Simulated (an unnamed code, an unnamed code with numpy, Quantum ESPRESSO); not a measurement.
# Quantum ESPRESSO and the unnamed code on the carriers of KScS2 (invented, CuAu-ordered zincblende type), part 2 of 2

Wanted: the same band-edge quantities of KScS2 (invented, CuAu-ordered zincblende type) from two programs at one cell.

Quantum ESPRESSO 7.5 and the unnamed code; DFT PBE, scalar-relativistic, plane waves, GBRV ultrasoft pseudopotentials (the session's first sound run).

So far. Step 9 (Bands over the whole zone, the unnamed code): On this path the gap is indirect, 2.63 eV, with the valence top at Γ and the conduction bottom at A. The least direct gap is 2.79 eV. Step 10 (Effective masses, the unnamed code): The refined gap is 2.634 eV, within a few meV of the value on the ground-state mesh.

**11. Transport from the interpolated bands, the unnamed code**

This step: DFT PBE, scalar-relativistic, plane waves, PAW; PAW set soft_1 (unnamed code with numpy post-processing).

This step gave:

```yaml
gap_used: 2.634 eV
```

Mean of the diagonal. The Seebeck coefficient by n-type doping:

```csv
n-type doping (cm^-3),300 K (μV/K),600 K (μV/K),900 K (μV/K)
1.0e17,-908,-974,-1006
1.0e18,-709,-776,-808
3.0e18,-615,-681,-713
1.0e19,-511,-577,-609
3.0e19,-417,-483,-514
1.0e20,-315,-379,-411
3.0e20,-224,-284,-316
1.0e21,-130,-180,-211
```

Mean of the diagonal. Seebeck coefficient against p-type doping:

```csv
p-type doping (cm^-3),300 K (μV/K),600 K (μV/K),900 K (μV/K)
1.0e17,984,1064,1081
1.0e18,786,866,883
3.0e18,691,771,788
1.0e19,587,667,684
3.0e19,493,573,590
1.0e20,390,469,486
3.0e20,299,374,391
1.0e21,206,271,286
```

Settings: bands on 14×14×8 points, 1171 star functions (5 a point), sums on 81×81×48; no shift of the gap.

**12. Deformation potentials, the unnamed code**

This step gave:

- modulus for uniform scaling (Voigt): 32.8 GPa
- conduction volume potential: 2.175 eV, from the deepest semicore band
- valence volume potential: 2.727 eV, from the deepest semicore band
- longitudinal constants: 50.9, 50.9, 56 GPa, along x, y and z of the run's Cartesian frame, ions relaxed
- effective acoustic potentials: 2.25, 3.93 eV, electrons and holes, as the scattering model takes them: the volume part, with a shear part where a uniaxial potential or b and d were obtained; below cubic symmetry the r.m.s. over the strain directions that were run, each counted once
- bulk modulus: 31.9 GPa
- volume deformation potential of the gap: -0.551 eV, dE_gap/dlnV
- pressure coefficient of the gap: 11.3 meV/GPa

Central differences at +-0.005; hydro per unit volume strain; mean over a degenerate set; potential at the nuclei: smooth potential under a Gaussian of 0.2 Å, mean over atoms; neither reference gives absolute potentials. Deformation, by row:

| strain | band | point | kx (Å⁻¹) | ky (Å⁻¹) | kz (Å⁻¹) | dE/d(strain), from the electrostatic potential at the nuclei (eV) | the same from the deepest semicore band (eV) | lowest branch less the mean (eV) | highest branch less the mean (eV) |
| --- | --- | --- | --- | --- | --- | --- | --- | --- | --- |
| hydro | conduction | A | -0.76 | -0.76 | -0.435 | 1.439 | 2.175 | 0 | 0 |
| hydro | conduction | Z | 0 | 0 | -0.435 | 0.926 | 1.662 | - | - |
| hydro | valence | Γ | 0 | 0 | 0 | 1.99 | 2.727 | 0 | 0 |
| xx | conduction | A | -0.76 | -0.76 | -0.435 | 0.695 | 2.038 | -0.505 | 0.505 |
| xx | conduction | Z | 0 | 0 | -0.435 | 0.453 | 1.795 | - | - |
| xx | valence | Γ | 0 | 0 | 0 | 0.892 | 2.235 | -3.55 | 3.55 |
| zz | conduction | A | -0.76 | -0.76 | -0.435 | 2.934 | 2.399 | 0 | 0 |
| zz | conduction | Z | 0 | 0 | -0.435 | 1.919 | 1.384 | - | - |
| zz | valence | Γ | 0 | 0 | 0 | 4.177 | 3.642 | 0 | 0 |

One per cent more volume, by uniform scaling, moves the gap of 2.63 eV by -6 meV.

**13. Zone-centre phonons and dielectric response, the unnamed code**

Phonons follow from the second derivative of the energy, found here by linear response.

This step: DFT PBE, scalar-relativistic, plane waves, PAW; PAW set soft_1 (unnamed code).

File input.yaml:

```yaml
crystal:
  lattice:
    - [4.133675339, 0.0, 0.0]
    - [0.0, 4.133675339, 0.0]
    - [0.0, 0.0, 7.229080863]
  atoms:
    - { symbol: K, position: [0.0, 0.0, 0.0] }
    - { symbol: Sc, position: [0.5, 0.5, 0.5] }
    - { symbol: S, position: [0.0, 0.5, 0.3139188971] }
    - { symbol: S, position: [0.5, 0.0, 0.6860811029] }
kpoints:
  mp_grid: { grid: [6, 6, 4] }
hamiltonian:
  xc: pbe
  pseudopotentials: { kind: paw, paw: { folder: soft_1 } }
scf:
  occupations: { method: fixed }
output:
  eigenvalues: true
phonons:
  method: dfpt
  dielectric: true
  rigid_motions: translations
```

On the command line:

```sh
dft run input.yaml --threads 4 --pin off --max-ram 9216MiB --backend cpu --events-out ev --progress --plain --runs-dir out
```

Run time: 51 s. Hardware: 4 threads of Arm Neoverse V2, shared host; peak memory 1.2 GiB; 3.2 min of CPU time.

This step gave:

```yaml
free_energy: -5483.9550 eV
energy_per_atom: -1370.9887 eV
vbm_k: 0, 0, 0
cbm_k: -0.5, -0.5, -0.5
point_group: -42m
```

ε∞:

```
4.14 0.00 0.00
0.00 4.14 0.00
0.00 0.00 3.23
```

ε₀ (ions relaxed, fixed cell):

```
8.05 0.00 0.00
0.00 8.05 0.00
0.00 0.00 5.03
```

Born charge (rows field, columns displacement) (e), principal values of the symmetric part by kind of site:

| atom | atoms with these values | low | middle | high | mean |
| --- | --- | --- | --- | --- | --- |
| K1 | 1 | 0.93 | 0.93 | 1.65 | 1.17 |
| Sc2 | 1 | 1.36 | 3.52 | 3.52 | 2.80 |
| S3 | 2 | -3.43 | -1.50 | -1.02 | -1.99 |

In full for K1:

```
0.93 0.00 0.00
0.00 0.93 0.00
0.00 0.00 1.65
```

The ions raise the dielectric constant from 3.84 to 7.05, as means over the axes. At Γ itself the modes leave out the LO-TO term; with it the longitudinal polar modes lie above their transverse partners.

**14. Outcome**

| Property | Result |
| --- | --- |
| gap | 2.63 (Quantum ESPRESSO), 2.63 (unnamed code) eV |
| Seebeck, n-type 1e19 cm⁻³, 300 K | -511 (Quantum ESPRESSO), -511 (unnamed code) µV/K |
| Seebeck, p-type 1e19 cm⁻³, 300 K | 588 (Quantum ESPRESSO), 587 (unnamed code) µV/K |
| volume deformation potential of the gap | -0.557 (Quantum ESPRESSO), -0.551 (unnamed code) eV |
| pressure coefficient of the gap | 11.5 (Quantum ESPRESSO), 11.3 (unnamed code) meV/GPa |
| bulk modulus | 31.4 (Quantum ESPRESSO), 31.9 (unnamed code) GPa |
| ε∞ | 3.84 (Quantum ESPRESSO), 3.84 (unnamed code) |
| static dielectric constant | 7.04 (Quantum ESPRESSO), 7.05 (unnamed code) |

In words: The gaps differ by 1 meV. Among the quantities of the table that exceed 0.2 in their units, and the masses, the largest relative difference is in the pressure coefficient of the gap (1.7 %), and the median over these 8 is 0.2 %. The programs use different potentials, which explains part of the differences. Potentials of a single edge depend on each program's reference level, so only differences of edges are ranked here. The runs shown took (CPU time) 4.9 min in the unnamed code, on shared hosts. The structure was relaxed in Quantum ESPRESSO beforehand. The strained runs behind the potentials are not shown. Semilocal functionals usually give gaps that are too small, and light masses that are too light along with them. The structure was built on a prototype and is not known to exist; its stability against other structures was not tested. Below cubic symmetry pressure strains the axes unequally, so the pressure coefficient is built from the potentials along the axes and differs from −a/B.

[Launcher and loader lines and one remark on files are left out of these logs.]

[Logs are printed without paths, hosts, clocks, repeated set-up lines and the standing remarks that a program may print on its own settings, such as how far it seeks lower states.]

[Hosts, paths, dates, database ids (printed as entryN), source tags and the programs' standing remarks are cut or masked in the printed files.]
